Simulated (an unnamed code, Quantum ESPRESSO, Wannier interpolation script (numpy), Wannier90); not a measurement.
# 1T ScF2 monolayer: Hall conductivities by two programs, part 2 of 2

Aim: run one cell of 1T ScF2 monolayer through two programs and see how far the Hall conductivities agree.

unnamed code, and Quantum ESPRESSO with Wannier90; PBE, plane waves, spinors with spin–orbit coupling; Wannier interpolation.

So far. Step 7 (Interpolation on dense meshes): On the meshes from coarse to fine the spin Hall component z:xy at 100 K reads 0.023, 0.027 and 0.027 (hbar/e) e²/h. The value is small. Step 8 (Self-consistent run, Quantum ESPRESSO): The run ends ferromagnetic, in the typed pattern.

## 12. Interpolation on dense meshes

The same sums are made on Wannier90's model.

A script takes Wannier90's subspace and gauge as they are, with no iterations of its own, and reads the exact spin matrices. Pairs of states closer than 0.02 eV are damped in the spin and orbital sums (the key broadening serves the optics alone). Meshes are rounded to multiples of the Wannier mesh, and the results are averaged over the point group, which imposes its zeros and equalities. The cell holds 15.6 Å along the normal, vacuum included. Logs give S/cm of that cell; tables and results give the sheet's conductance, and components with a current or field along the normal have no meaning. The axis is that of the majority spin, which the programs print as a positive magnetization.

berry.in reads:

```
seed = w
model = wannier90
reduce_mesh = true
fermi_energy = 0.99172
temperature = 100
threads = 4
electrons = 17
moments = 0.000 -0.000 0.514  -0.000 0.000 0.030  -0.000 0.000 0.030
meshes = 60 60 1  125 125 1  190 190 1
outer_window = -26.08 23.11
frozen_window = -26.08 3.24
broadening = 0.2
plane = -0.5 -0.5 -0.0  1 0 0  0 1 0
plane_points = 61
node_window = 0.2
node_mesh = 14
```

On the command line:

```
> python berry.py berry.in
```

Run time: 6.9 s. Hardware: 4 threads of Arm Neoverse V1, shared host; peak memory 0.2 GiB; 18 s of CPU time.

Counting electrons on the dense mesh moves the Fermi energy by +38 meV from the typed one; the mesh and smearing of the self-consistent run and the miss of the model all enter. All sums of the script use the moved value.

The model follows the run's bands within 1.5 eV of the Fermi energy to 36 meV r.m.s. and 203 meV at worst, inside the 50 and 400 meV that were set as limits.

On the meshes from coarse to fine the Hall conductance at 100 K reads 0.012, 0.009 and 0.009 e²/h. The value is small.

On the meshes from coarse to fine the spin Hall component z:xy at 100 K reads -0.001, -0.001 and -0.001 (hbar/e) e²/h. The value is small.

## 13. Side by side

Potentials: norm-conserving in the unnamed code, norm-conserving in Quantum ESPRESSO (the same PseudoDojo files). Cutoffs 910 and 966 eV, self-consistent meshes 8×8×1 and 8×8×1, smearing 0.05 and 0.05 eV.

```
                                              quantity  unnamed  Quantum ESPRESSO
                          Hall conductivity, xy (e²/h)   -0.042             0.009
                spin Hall conductivity ((hbar/e) e²/h)    0.027            -0.001
miss along the path near the Fermi energy, r.m.s. (eV)  0.01677            0.0358
```

The runs together. Table of anomalous Hall conductivity by shift of the Fermi energy, zero at the neutral filling:

```
shift of the Fermi energy (eV)  unnamed (e²/h)  Quantum ESPRESSO (e²/h)
                         -1.50              0                   -0.002
                         -1.40              0                   -0.002
                         -1.30              0                   -0.002
                         -1.20              0                   -0.002
                         -1.10              0                   -0.002
                         -1.00              0                   -0.002
                         -0.90              0                   -0.002
                         -0.80              0                   -0.002
                         -0.65          0.001                   -0.002
                         -0.55          0.002                   -0.003
                         -0.45          0.003                   -0.004
                         -0.35          0.003                   -0.006
                         -0.25         -0.004                   -0.008
                         -0.15         -0.019                   -0.007
                         -0.05          -0.04                   -0.001
                          0.00         -0.042                    0.009
                          0.05          0.026                    0.049
                          0.15         -0.169                   -0.219
                          0.25         -0.155                   -0.097
                          0.35         -0.037                   -0.016
                          0.45          0.074                    0.122
                          0.55          0.726                    0.595
                          0.65          0.064                    0.127
                          0.80          0.101                    0.115
                          0.90         -0.509                   -0.536
                          1.00          -1.33                   -0.371
                          1.10         -0.036                    0.123
                          1.20          0.187                     0.61
                          1.30          0.334                     1.13
                          1.40          0.048                    0.714
                          1.50          -0.06                    0.554
```

## 14. Summary of results

```json
{
  "Hall conductivity, xy, the unnamed code": "-0.042 e²/h",
  "Hall conductivity, xy, Quantum ESPRESSO": "0.009 e²/h",
  "spin Hall conductivity, the unnamed code": "0.027 (hbar/e) e²/h",
  "spin Hall conductivity, Quantum ESPRESSO": "-0.001 (hbar/e) e²/h"
}
```

**Reading.** At the Fermi energy the Hall values are small in both programs, -0.042 and 0.009. At the Fermi energy the spin Hall values are small in both programs, 0.027 and -0.001. In doubt for the unnamed code: the Hall value (a trial orbital is missing at some k-point) and the spin Hall value (a trial orbital is missing at some k-point). A shift of the Fermi energy by ±0.1 eV moves the largest component of the unnamed-code model between -0.042 and 0.987 e²/h, so doping, disorder or another functional can change it much. In doubt for Quantum ESPRESSO: the Hall value (a trial orbital is missing at some k-point) and the spin Hall value (a trial orbital is missing at some k-point). Over the scan the two curves (xy) lie furthest apart at a shift of 1.00 eV (-1.33 against -0.371), which is 72 % of the larger curve's peak. Both models are summed by one script on like meshes, so this tests the states and the Wannier functions, not the sum. The spin operators differ too: projected for the unnamed code, exact for Quantum ESPRESSO. The self-consistent runs give net moments of 0.93 and 0.93 μB a cell. In the results only the spin Hall component with the spin along the moments is given; where spin–orbit splittings are small, it also hangs on the damping of close pairs (0.02 eV here). Only the intrinsic part is computed; wherever there are carriers, scattering adds side-jump and skew parts of either sign. The typed magnetic state was kept; it was not shown to be the lowest, and a real sample may order otherwise. Without a Hubbard U, semilocal functionals describe the d shells of such compounds poorly.

[Logs and program files are shortened in this print: banners, set-up blocks, solver, clock and traceback lines can be left out without a mark of their own.]

[Logs are printed without paths, hosts, clocks, repeated set-up lines and the standing remarks that a program may print on its own settings, such as how far it seeks lower states.]

[Hosts, paths, dates, database ids (printed as entryN), source tags and the programs' standing remarks are cut or masked in the printed files.]

[Where a cell is said to come from a database of computed structures, the database is the Materials Project.]

[Lattice constants of own cells that a recipe calls measured were typed without a cited source.]

[This study's Quantum ESPRESSO runs used version 7.5.]
